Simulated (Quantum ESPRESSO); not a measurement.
# Carriers in SiC (6H polytype, cell built by hand), part 6 of 8

How do electrons and holes move in SiC (6H polytype, cell built by hand)? Find the band edges, their curvature and the transport coefficients against doping.

Quantum ESPRESSO 7.5; DFT PBEsol, scalar-relativistic, plane waves, GBRV ultrasoft pseudopotentials.

So far, gap on the ground-state mesh (eV): step 2 (a first look on a coarse mesh) 1.91; step 3 (relaxation) 2.01. The relaxed cell has a = 3.079, c = 15.105 Å (conventional setting).

## Step 7: Locating the extrema

An extremum need not lie on a mesh point. Small steps around each candidate give slope and curvature, and a Newton step moves towards the true extremum.

bands.in

```
&control
  verbosity = 'high'
   calculation = 'bands'
   prefix = 'x'
   outdir = './tmp'
   pseudo_dir = './pseudo'
/
&system
  nbnd = 42
   ibrav = 0
   nat = 12
   ntyp = 2
   ecutwfc = 45.0
   ecutrho = 270.0
   occupations = 'fixed'
/
&electrons
  diago_full_acc = .true.
  diago_thr_init = 1.0d-9
   conv_thr = 1.0d-12
   mixing_beta = 0.7
   electron_maxstep = 100
/
ATOMIC_SPECIES
 Si     28.0850  Si.upf
 C      12.0110  C.upf
CELL_PARAMETERS angstrom
     3.078603845    0.000000000    0.000000000
    -1.539301922    2.666149138    0.000000000
     0.000000000    0.000000000   15.105109465
ATOMIC_POSITIONS crystal
 Si     0.000000000   0.000000000  -0.000035801
 Si     0.333333333   0.666666667   0.166686323
 Si     0.666666667   0.333333333   0.333180140
 Si     0.000000000   0.000000000   0.499964199
 Si     0.666666667   0.333333333   0.666686323
 Si     0.333333333   0.666666667   0.833180140
 C      0.000000000   0.000000000   0.125313510
 C      0.333333333   0.666666667   0.291681486
 C      0.666666667   0.333333333   0.458174342
 C      0.000000000   0.000000000   0.625313510
 C      0.666666667   0.333333333   0.791681486
 C      0.333333333   0.666666667   0.958174342
K_POINTS crystal
 19
   0.000000000 -0.500000000  0.250000000 1
   0.025476511 -0.512738255  0.250000000 1
   0.000000000 -0.477936695  0.250000000 1
   0.000000000 -0.500000000  0.375000000 1
   0.018014613 -0.493406194  0.250000000 1
   0.018014613 -0.524608419  0.250000000 1
   0.018014613 -0.509007307  0.338388348 1
   0.018014613 -0.509007307  0.161611652 1
   0.000000000 -0.484398887  0.338388348 1
   0.000000000 -0.484398887  0.161611652 1
  -0.025476511 -0.487261745  0.250000000 1
   0.000000000 -0.522063305  0.250000000 1
   0.000000000 -0.500000000  0.125000000 1
  -0.018014613 -0.506593806  0.250000000 1
  -0.018014613 -0.475391580  0.250000000 1
  -0.018014613 -0.490992693  0.161611652 1
  -0.018014613 -0.490992693  0.338388348 1
   0.000000000 -0.515601113  0.161611652 1
   0.000000000 -0.515601113  0.338388348 1
```

The run is started by

```sh
OMP_NUM_THREADS=1 mpirun -n 4 pw.x -nk 4 -in bands.in > bands.out
```

What it wrote:

```text
[banner, memory and clock lines left out]
Program PWSCF v.7.5

     Atomic positions and unit cell read from directory:
     ./tmp/x.save/

     Message from routine setup:
     using ibrav=0 with symmetry is DISCOURAGED, use correct ibrav instead

     G-vector sticks info

     bravais-lattice index     =            0
     lattice parameter (alat)  =       5.8177  a.u.
     unit-cell volume          =     836.6787 (a.u.)^3
     number of atoms/cell      =           12
     number of atomic types    =            2
     number of electrons       =        48.00
     number of Kohn-Sham states=           42
     kinetic-energy cutoff     =      45.0000  Ry
     charge density cutoff     =     270.0000  Ry
     Exchange-correlation= SLA  PW   PSX  PSC
                           (   1   4  10   8   0   0   0)

     celldm(1)=   5.817718  celldm(2)=   0.000000  celldm(3)=   0.000000
     celldm(4)=   0.000000  celldm(5)=   0.000000  celldm(6)=   0.000000

     crystal axes: (cart. coord. in units of alat)
               a(1) = (   1.000000   0.000000   0.000000 )
               a(2) = (  -0.500000   0.866025   0.000000 )
               a(3) = (   0.000000   0.000000   4.906480 )

     reciprocal axes: (cart. coord. in units 2 pi/alat)
               b(1) = (  1.000000  0.577350 -0.000000 )
               b(2) = (  0.000000  1.154701  0.000000 )
               b(3) = (  0.000000 -0.000000  0.203812 )

     PseudoPot. # 1 for Si read from file:
     ./pseudo/Si.upf
     Pseudo is Ultrasoft + core correction, Zval =  4.0
     Using radial grid of  899 points,  6 beta functions with:
                l(1) =   0
                l(2) =   0
                l(3) =   1
                l(4) =   1
                l(5) =   2
                l(6) =   2
     Q(r) pseudized with  8 coefficients,  rinner =    0.900   0.900   0.900
                                                       0.900   0.900

     PseudoPot. # 2 for C  read from file:
     ./pseudo/C.upf
     Pseudo is Ultrasoft + core correction, Zval =  4.0
     Using radial grid of  721 points,  4 beta functions with:
                l(1) =   0
                l(2) =   0
                l(3) =   1
                l(4) =   1
     Q(r) pseudized with  8 coefficients,  rinner =    1.100   1.100   1.100

     atomic species   valence    mass     pseudopotential
     Si                4.00    28.08500     Si( 1.00)
     C                 4.00    12.01100     C ( 1.00)

     12 Sym. Ops. (no inversion) found ( 6 have fractional translation)

   Cartesian axes

     site n.     atom                  positions (alat units)
         1        Si     tau(   1) = (   0.0000000   0.0000000  -0.0001757  )
         2        Si     tau(   2) = (  -0.0000000   0.5773503   0.8178432  )
         3        Si     tau(   3) = (   0.5000000   0.2886751   1.6347418  )
         4        Si     tau(   4) = (   0.0000000   0.0000000   2.4530645  )
         5        Si     tau(   5) = (   0.5000000   0.2886751   3.2710834  )
         6        Si     tau(   6) = (  -0.0000000   0.5773503   4.0879820  )
         7        C      tau(   7) = (   0.0000000   0.0000000   0.6148483  )
         8        C      tau(   8) = (  -0.0000000   0.5773503   1.4311295  )
         9        C      tau(   9) = (   0.5000000   0.2886751   2.2480234  )
        10        C      tau(  10) = (   0.0000000   0.0000000   3.0680885  )
        11        C      tau(  11) = (   0.5000000   0.2886751   3.8843697  )
        12        C      tau(  12) = (  -0.0000000   0.5773503   4.7012636  )

   Crystallographic axes

     site n.     atom                  positions (cryst. coord.)
         1        Si     tau(   1) = (  0.0000000  0.0000000 -0.0000358  )
         2        Si     tau(   2) = (  0.3333333  0.6666667  0.1666863  )
         3        Si     tau(   3) = (  0.6666667  0.3333333  0.3331801  )
         4        Si     tau(   4) = (  0.0000000  0.0000000  0.4999642  )
         5        Si     tau(   5) = (  0.6666667  0.3333333  0.6666863  )
         6        Si     tau(   6) = (  0.3333333  0.6666667  0.8331801  )
         7        C      tau(   7) = (  0.0000000  0.0000000  0.1253135  )
         8        C      tau(   8) = (  0.3333333  0.6666667  0.2916815  )
         9        C      tau(   9) = (  0.6666667  0.3333333  0.4581743  )
        10        C      tau(  10) = (  0.0000000  0.0000000  0.6253135  )
        11        C      tau(  11) = (  0.6666667  0.3333333  0.7916815  )
        12        C      tau(  12) = (  0.3333333  0.6666667  0.9581743  )

     number of k points=    19
                       cart. coord. in units 2pi/alat
        k(    1) = (   0.0000000  -0.5773503   0.0509530), wk =   0.1052632
        k(    2) = (   0.0254765  -0.5773503   0.0509530), wk =   0.1052632
        k(    3) = (   0.0000000  -0.5518738   0.0509530), wk =   0.1052632
        k(    4) = (   0.0000000  -0.5773503   0.0764295), wk =   0.1052632
        k(    5) = (   0.0180146  -0.5593357   0.0509530), wk =   0.1052632
        k(    6) = (   0.0180146  -0.5953649   0.0509530), wk =   0.1052632
        [...]

                       cryst. coord.
        k(    1) = (   0.0000000  -0.5000000   0.2500000), wk =   0.1052632
        k(    2) = (   0.0254765  -0.5127383   0.2500000), wk =   0.1052632
        k(    3) = (   0.0000000  -0.4779367   0.2500000), wk =   0.1052632
        k(    4) = (   0.0000000  -0.5000000   0.3750000), wk =   0.1052632
        k(    5) = (   0.0180146  -0.4934062   0.2500000), wk =   0.1052632
        k(    6) = (   0.0180146  -0.5246084   0.2500000), wk =   0.1052632
        [...]

     Dense  grid:    62741 G-vectors     FFT dimensions: (  32,  32, 150)

     Smooth grid:    34261 G-vectors     FFT dimensions: (  25,  25, 128)

     Dynamical RAM for                 wfc:       2.73 MB

     Dynamical RAM for     wfc (w. buffer):       2.73 MB

     Dynamical RAM for           str. fact:       1.91 MB

     Dynamical RAM for           local pot:       0.00 MB

     Dynamical RAM for          nlocal pot:      10.15 MB

     Dynamical RAM for                qrad:       2.64 MB

     Dynamical RAM for          rho,v,vnew:       6.39 MB

     Dynamical RAM for           G-vectors:       3.85 MB

     Dynamical RAM for          h,s,v(r/c):       0.32 MB

     Dynamical RAM for          <psi|beta>:       0.10 MB

     Dynamical RAM for                 psi:       5.47 MB

     Dynamical RAM for                hpsi:       5.47 MB

     Dynamical RAM for                spsi:       5.47 MB

     Dynamical RAM for      wfcinit/wfcrot:       5.51 MB

     Dynamical RAM for           addusdens:      46.67 MB

     The potential is recalculated from file :
     ./tmp/x.save/charge-density

     Starting wfcs are   48 randomized atomic wfcs

     Band Structure Calculation
     Davidson diagonalization with overlap

     Computing kpt #:     1  of     5 on this pool

     Computing kpt #:     2  of     5 on this pool

     Computing kpt #:     3  of     5 on this pool

     Computing kpt #:     4  of     5 on this pool

     Computing kpt #:     5  of     5 on this pool

     ethr =  1.00E-09,  avg # of iterations = 51.5

     End of band structure calculation

          k = 0.0000-0.5774 0.0510 (  4264 PWs)   bands (ev):

    -2.5016  -2.3951  -2.0834  -1.7743  -1.3588  -1.0655   0.9505   1.1334
     1.7084   1.8143   2.4157   2.6233   4.9636   5.1081   6.1997   6.2079
     6.2310   6.4392   6.8364   7.3663   7.4482   7.8087   7.9211   8.3027
    11.3795  11.5253  12.6375  13.0318  14.0254  14.2900  14.6278  15.0738
    16.1160  16.2465  16.6968  17.0241  17.5496  17.7050  19.0014  19.5229
    19.7008  20.2325

          k = 0.0255-0.5774 0.0510 (  4269 PWs)   bands (ev):

    -2.4943  -2.3880  -2.0769  -1.7686  -1.3544  -1.0625   0.9584   1.1407
     1.7150   1.8213   2.4195   2.6287   4.9635   5.1131   6.1636   6.1853
     6.2058   6.3981   6.7947   7.3094   7.4407   7.7996   7.9086   8.2625
    11.4229  11.5811  12.6974  13.0747  14.0594  14.3185  14.6653  15.0927
    16.1186  16.2657  16.6831  16.9251  17.6145  17.7319  18.8988  19.5461
    19.7913  20.2836

          k = 0.0000-0.5519 0.0510 (  4266 PWs)   bands (ev):

    -2.5844  -2.4420  -2.1165  -1.7684  -1.3492  -1.0493   0.9726   1.1779
     1.6574   1.9200   2.3501   2.7638   4.8037   5.2339   6.0830   6.2377
     6.3382   6.4458   6.8428   7.3724   7.4442   7.8230   7.9268   8.3080
    11.3937  11.5392  12.6472  13.0433  14.0302  14.3080  14.6312  15.0914
    16.0974  16.2836  16.7029  17.0266  17.5543  17.7208  19.0031  19.4375
    19.7776  20.2237

          k = 0.0000-0.5774 0.0764 (  4264 PWs)   bands (ev):

    -2.4832  -2.4281  -2.0183  -1.8611  -1.2693  -1.1179   0.9567   1.0486
     1.8345   1.9420   2.3258   2.4809   5.1182   5.2173   6.0195   6.0482
     6.2640   6.3684   6.9593   7.2260   7.6137   7.7977   8.0420   8.2366
    11.3917  11.4756  12.7064  12.8966  14.0810  14.3437  14.6470  15.0518
    16.0904  16.3252  16.8374  17.0294  17.2683  17.5265  19.4201  19.5608
    19.8428  20.1979

     [... levels at further points cut ...]
          k = 0.0000-0.5954 0.0690 (  4274 PWs)   bands (ev):

    -2.5309  -2.4465  -2.0498  -1.8342  -1.2897  -1.0932   0.9671   1.0969
     1.7537   1.9567   2.3247   2.6025   4.9846   5.2449   6.0069   6.1781
     6.2563   6.3912   6.9256   7.2698   7.5647   7.8100   8.0107   8.2611
    11.3934  11.4984  12.6897  12.9395  14.0617  14.3762  14.6018  15.0814
    16.0812  16.3369  16.7937  17.0027  17.3491  17.5982  19.2965  19.5130
    19.8476  20.1776

     XML data file, pseudopotentials, collected wavefunctions
```

The job ended after 17 s (4 MPI ranks of Arm Neoverse V1, shared host; peak memory 0.1 GiB).

## Step 8: Search between mesh points

bands.in

```
&control
  verbosity = 'high'
   calculation = 'bands'
   prefix = 'x'
   outdir = './tmp'
   pseudo_dir = './pseudo'
/
&system
  nbnd = 42
   ibrav = 0
   nat = 12
   ntyp = 2
   ecutwfc = 45.0
   ecutrho = 270.0
   occupations = 'fixed'
/
&electrons
  diago_full_acc = .true.
  diago_thr_init = 1.0d-9
   conv_thr = 1.0d-12
   mixing_beta = 0.7
   electron_maxstep = 100
/
ATOMIC_SPECIES
 Si     28.0850  Si.upf
 C      12.0110  C.upf
CELL_PARAMETERS angstrom
     3.078603845    0.000000000    0.000000000
    -1.539301922    2.666149138    0.000000000
     0.000000000    0.000000000   15.105109465
ATOMIC_POSITIONS crystal
 Si     0.000000000   0.000000000  -0.000035801
 Si     0.333333333   0.666666667   0.166686323
 Si     0.666666667   0.333333333   0.333180140
 Si     0.000000000   0.000000000   0.499964199
 Si     0.666666667   0.333333333   0.666686323
 Si     0.333333333   0.666666667   0.833180140
 C      0.000000000   0.000000000   0.125313510
 C      0.333333333   0.666666667   0.291681486
 C      0.666666667   0.333333333   0.458174342
 C      0.000000000   0.000000000   0.625313510
 C      0.666666667   0.333333333   0.791681486
 C      0.333333333   0.666666667   0.958174342
K_POINTS crystal
 19
   0.000000000 -0.500000000  0.210005490 1
   0.008492170 -0.504246085  0.210005490 1
   0.000000000 -0.492645565  0.210005490 1
   0.000000000 -0.500000000  0.251672156 1
   0.006004871 -0.497802065  0.210005490 1
   0.006004871 -0.508202806  0.210005490 1
   0.006004871 -0.503002435  0.239468272 1
   0.006004871 -0.503002435  0.180542707 1
   0.000000000 -0.494799629  0.239468272 1
   0.000000000 -0.494799629  0.180542707 1
  -0.008492170 -0.495753915  0.210005490 1
   0.000000000 -0.507354435  0.210005490 1
   0.000000000 -0.500000000  0.168338823 1
  -0.006004871 -0.502197935  0.210005490 1
  -0.006004871 -0.491797193  0.210005490 1
  -0.006004871 -0.496997564  0.180542707 1
  -0.006004871 -0.496997564  0.239468272 1
   0.000000000 -0.505200371  0.180542707 1
   0.000000000 -0.505200371  0.239468272 1
```

What it wrote:

```text
[banner, memory and clock lines left out]
Program PWSCF v.7.5

     Atomic positions and unit cell read from directory:
     ./tmp/x.save/

     Message from routine setup:
     using ibrav=0 with symmetry is DISCOURAGED, use correct ibrav instead

     G-vector sticks info

     bravais-lattice index     =            0
     lattice parameter (alat)  =       5.8177  a.u.
     unit-cell volume          =     836.6787 (a.u.)^3
     number of atoms/cell      =           12
     number of atomic types    =            2
     number of electrons       =        48.00
[...]
k = 0.0085-0.5774 0.0428 (  4260 PWs)   bands (ev):

[...]
19.6377  20.2777

          k = 0.0000-0.5689 0.0428 (  4262 PWs)   bands (ev):

[...]
19.6510  20.2717

          k = 0.0000-0.5774 0.0513 (  4264 PWs)   bands (ev):

[...]
19.7039  20.2308

     [... levels at further points cut ...]
          k = 0.0000-0.5834 0.0488 (  4262 PWs)   bands (ev):

[...]
11.3801  11.5298  12.6330  13.0449  14.0232  14.2717  14.6423  15.0711
    16.1217  16.2331  16.6877  17.0340  17.5753  17.7150  18.9670  19.5190
    19.6885  20.2425

     XML data file, pseudopotentials, collected wavefunctions
```

The job ended after 15 s (4 MPI ranks; peak memory 0.1 GiB).

(Part 6 of 8 ends here.)

[Launcher and loader lines and one remark on files are left out of these logs.]

[Logs are printed without paths, hosts, clocks, repeated set-up lines and the standing remarks that a program may print on its own settings, such as how far it seeks lower states.]

[Hosts, paths, dates, database ids (printed as entryN), source tags and the programs' standing remarks are cut or masked in the printed files.]
